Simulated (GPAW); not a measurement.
# Ga2STe monolayer in an electric field, part 2 of 3

Aim: the dipole that a field along the normal induces in Ga2STe monolayer.

GPAW 26.7.0; GPAW, PAW setups; layer in a repeated cell with vacuum, relaxation of atoms and in-plane cell (the session's first sound run).

So far, upper work function (eV): step 3 (the slab's potential) 5.08.

## 5. In a field

Level of this step: GPAW, PAW setups; slab in vacuum (GPAW).

The input, run.py:

```python
import json
import numpy as np
from ase import Atoms
from gpaw import GPAW, PW
from gpaw.external import ConstantElectricField

slab = Atoms(
    ['Te', 'Ga', 'Ga', 'S'],
    positions=[
        [-0.00000, 2.25149, 8.00000],
        [0.00000, -0.00000, 9.37638],
        [0.00000, 0.00000, 11.85089],
        [-0.00000, 2.25149, 12.81958]],
    cell=[[3.8997, -0.0, 0.0], [-1.94985, 3.37723, 0.0], [0.0, 0.0, 20.8196]],
    pbc=[True, True, False])

slab.calc = GPAW(mode=PW(400), xc='PBE', kpts={'size': (9, 9, 1), 'gamma': True},
                 occupations={'name': 'fermi-dirac', 'width': 0.05}, nbands='200%',
                 convergence={'density': 1e-05}, maxiter=200,
                 poissonsolver={'dipolelayer': 'xy'},
                 external=ConstantElectricField(-0.1, [0, 0, 1]),
                 symmetry={'tolerance': 1e-3}, txt='slab.txt')
result = {}
energy = slab.get_potential_energy()
fermi = slab.calc.get_fermi_level()
v = slab.calc.get_electrostatic_potential().mean((0, 1)) - fermi
n = slab.calc.get_pseudo_density().mean((0, 1))
L = slab.cell[2, 2]
z = np.arange(len(v)) * L / len(v)
low, high = slab.positions[:, 2].min(), slab.positions[:, 2].max()
below, above = np.interp([low - 5.8, high + 5.8], z, v)
slopes = [np.interp(x, z, np.gradient(v, z)) for x in (low - 5.8, high + 5.8)]
eps = np.array([[slab.calc.get_eigenvalues(k, s) for k in range(len(slab.calc.get_ibz_k_points()))]
                for s in range(slab.calc.get_number_of_spins())]) - fermi
top, bottom = eps[eps < 0].max(), eps[eps > 0].min()
dipole = slab.get_dipole_moment()[2]
print(f'energy {energy:.4f} eV, Fermi level {fermi:.4f} eV, dipole {dipole:.5f} e A')
print(f'potential 5.8 A off the faces, from the Fermi level: lower {below:.4f} eV, upper {above:.4f} eV')
print(f'slope of the potential there: lower {slopes[0]:.5f}, upper {slopes[1]:.5f} eV/A')
print(f'nearest levels on the mesh: {top:.4f} and {bottom:.4f} eV')
print('magnetic moment', round(slab.get_magnetic_moment(), 3))
result.update(energy=energy, fermi=fermi, dipole=dipole, below=below, above=above, slopes=slopes, edges=[top, bottom],
              z=z.tolist(), v=v.tolist(), n=n.tolist(), positions=slab.positions.tolist(),
              forces=slab.get_forces(apply_constraint=False).tolist(), moments=slab.get_magnetic_moments().tolist())
json.dump(result, open('result.json', 'w'))
```

The run is started by

```bash
$ OMP_NUM_THREADS=1 OPENBLAS_NUM_THREADS=1 python run.py
```

What it wrote:

```text
energy -14.8818 eV, Fermi level -1.1271 eV, dipole -0.09713 e A
potential 5.8 A off the faces, from the Fermi level: lower 4.0652 eV, upper 5.3997 eV
slope of the potential there: lower 0.00010, upper -0.00010 eV/A
nearest levels on the mesh: -0.4805 and 0.4452 eV
magnetic moment 0.0
```

The job ended after 74 s (1 thread of Arm Neoverse V1, shared host; peak memory 0.29 GiB).

This step gave:

- dipole along the normal: -0.09713 e·Å
- levels nearest the Fermi level on the mesh: -0.4805, 0.4452 eV from the Fermi level
- potential below the slab, the applied field's own ramp left out: 4.065 eV from the Fermi level
- potential above the slab, the applied field's own ramp left out: 5.400 eV from the Fermi level

The electrostatic potential energy of an electron (without an applied field's), less the Fermi level, planar mean by z:

```
z (Å)  electrostatic potential energy of an electron (without an applied field's), less the Fermi level, planar mean (eV)
  0.0                                                                                                                4.73
  0.5                                                                                                                4.07
  1.0                                                                                                                4.07
  1.5                                                                                                                4.07
  2.0                                                                                                                4.07
  2.5                                                                                                                4.07
  3.0                                                                                                                4.07
  3.5                                                                                                                4.07
  4.0                                                                                                                4.06
  4.5                                                                                                                4.06
  5.0                                                                                                                4.05
  5.5                                                                                                                4.02
  6.0                                                                                                                3.87
  6.5                                                                                                                3.25
  7.0                                                                                                               0.816
  7.5                                                                                                               -7.37
  8.0                                                                                                               -17.1
  8.5                                                                                                               -9.61
  9.0                                                                                                               -7.25
  9.5                                                                                                               -8.09
 10.0                                                                                                               -1.35
 10.5                                                                                                                1.93
 11.0                                                                                                               0.749
 11.5                                                                                                               -5.21
 12.0                                                                                                               -9.37
 12.5                                                                                                               -10.6
 13.0                                                                                                               -10.2
 13.5                                                                                                               0.863
 14.0                                                                                                                4.38
 14.5                                                                                                                5.17
 15.0                                                                                                                5.35
 15.5                                                                                                                5.39
 16.0                                                                                                                5.40
 16.5                                                                                                                5.40
 17.0                                                                                                                5.40
 17.5                                                                                                                5.40
 18.0                                                                                                                5.40
 18.5                                                                                                                5.40
 19.0                                                                                                                5.40
 19.5                                                                                                                5.40
 20.0                                                                                                                5.40
 20.5                                                                                                                5.28
```

The dipole is now -0.0971 e Å, against -0.048 in the run without a field.

## 6. Field on

run.py, as its differences from that of step 5:

```diff
@@ -20,3 +20,3 @@
                  poissonsolver={'dipolelayer': 'xy'},
-                 external=ConstantElectricField(-0.1, [0, 0, 1]),
+                 external=ConstantElectricField(-0.05, [0, 0, 1]),
                  symmetry={'tolerance': 1e-3}, txt='slab.txt')
```

What it wrote:

```text
energy -14.8776 eV, Fermi level -1.1356 eV, dipole -0.07209 e A
potential 5.8 A off the faces, from the Fermi level: lower 4.2489 eV, upper 5.2394 eV
slope of the potential there: lower 0.00009, upper -0.00010 eV/A
nearest levels on the mesh: -0.4853 and 0.4500 eV
magnetic moment 0.0
```

It took 73 s on 1 thread; peak memory 0.29 GiB.

## 7. Field on

run.py, as its differences from that of step 6:

```diff
@@ -20,3 +20,3 @@
                  poissonsolver={'dipolelayer': 'xy'},
-                 external=ConstantElectricField(-0.05, [0, 0, 1]),
+                 external=ConstantElectricField(0.05, [0, 0, 1]),
                  symmetry={'tolerance': 1e-3}, txt='slab.txt')
```

What it wrote:

```text
energy -14.8729 eV, Fermi level -1.1536 eV, dipole -0.02202 e A
potential 5.8 A off the faces, from the Fermi level: lower 4.6177 eV, upper 4.9202 eV
slope of the potential there: lower 0.00008, upper -0.00010 eV/A
nearest levels on the mesh: -0.4950 and 0.4596 eV
magnetic moment 0.0
```

Wall time 83 s (1 thread); peak memory 0.29 GiB.

## 8. In a field

run.py, as its differences from that of step 7:

```diff
@@ -20,3 +20,3 @@
                  poissonsolver={'dipolelayer': 'xy'},
-                 external=ConstantElectricField(0.05, [0, 0, 1]),
+                 external=ConstantElectricField(0.1, [0, 0, 1]),
                  symmetry={'tolerance': 1e-3}, txt='slab.txt')
```

What it wrote:

```text
energy -14.8724 eV, Fermi level -1.1630 eV, dipole 0.00304 e A
potential 5.8 A off the faces, from the Fermi level: lower 4.8028 eV, upper 4.7611 eV
slope of the potential there: lower 0.00008, upper -0.00011 eV/A
nearest levels on the mesh: -0.4998 and 0.4644 eV
magnetic moment 0.0
```

It took 78 s on 1 thread; peak memory 0.29 GiB.

The dipole is now 0.00304 e Å, against -0.048 in the run without a field.

## 9. Field on

run.py, as its differences from that of step 8:

```diff
@@ -20,3 +20,3 @@
                  poissonsolver={'dipolelayer': 'xy'},
-                 external=ConstantElectricField(0.1, [0, 0, 1]),
+                 external=ConstantElectricField(0.2, [0, 0, 1]),
                  symmetry={'tolerance': 1e-3}, txt='slab.txt')
```

What it wrote:

```text
energy -14.8752 eV, Fermi level -1.1826 eV, dipole 0.05320 e A
potential 5.8 A off the faces, from the Fermi level: lower 5.1747 eV, upper 4.4437 eV
slope of the potential there: lower 0.00007, upper -0.00011 eV/A
nearest levels on the mesh: -0.5093 and 0.4739 eV
magnetic moment 0.0
```

It took 78 s on 1 thread; peak memory 0.3 GiB.

The electrostatic potential energy of an electron (without an applied field's), less the Fermi level, planar mean by z:

```csv
z (Å),"electrostatic potential energy of an electron (without an applied field's), less the Fermi level, planar mean (eV)"
0,4.81
1,5.17
2,5.17
3,5.17
4,5.17
5,5.16
6,4.95
7,1.77
8,-16.4
9,-6.86
10,-1.23
11,0.598
12,-9.79
13,-10.9
14,3.48
15,4.40
16,4.44
17,4.44
18,4.44
19,4.44
20,4.44
```

The dipole is now 0.0532 e Å, against -0.048 in the run without a field.

## 10. In a field

run.py, as its differences from that of step 9:

```diff
@@ -20,3 +20,3 @@
                  poissonsolver={'dipolelayer': 'xy'},
-                 external=ConstantElectricField(0.2, [0, 0, 1]),
+                 external=ConstantElectricField(0.3, [0, 0, 1]),
                  symmetry={'tolerance': 1e-3}, txt='slab.txt')
```

What it wrote:

```text
energy -14.8831 eV, Fermi level -1.2033 eV, dipole 0.10345 e A
potential 5.8 A off the faces, from the Fermi level: lower 5.5489 eV, upper 4.1276 eV
slope of the potential there: lower 0.00005, upper -0.00011 eV/A
nearest levels on the mesh: -0.5186 and 0.4833 eV
magnetic moment 0.0
```

Run time: 83 s. Hardware: 1 thread; peak memory 0.3 GiB.

[end of part 2 of 3]

[Logs are printed without paths, hosts, clocks, repeated set-up lines and the standing remarks that a program may print on its own settings, such as how far it seeks lower states.]

[Hosts, paths, dates, database ids (printed as entryN), source tags and the programs' standing remarks are cut or masked in the printed files.]
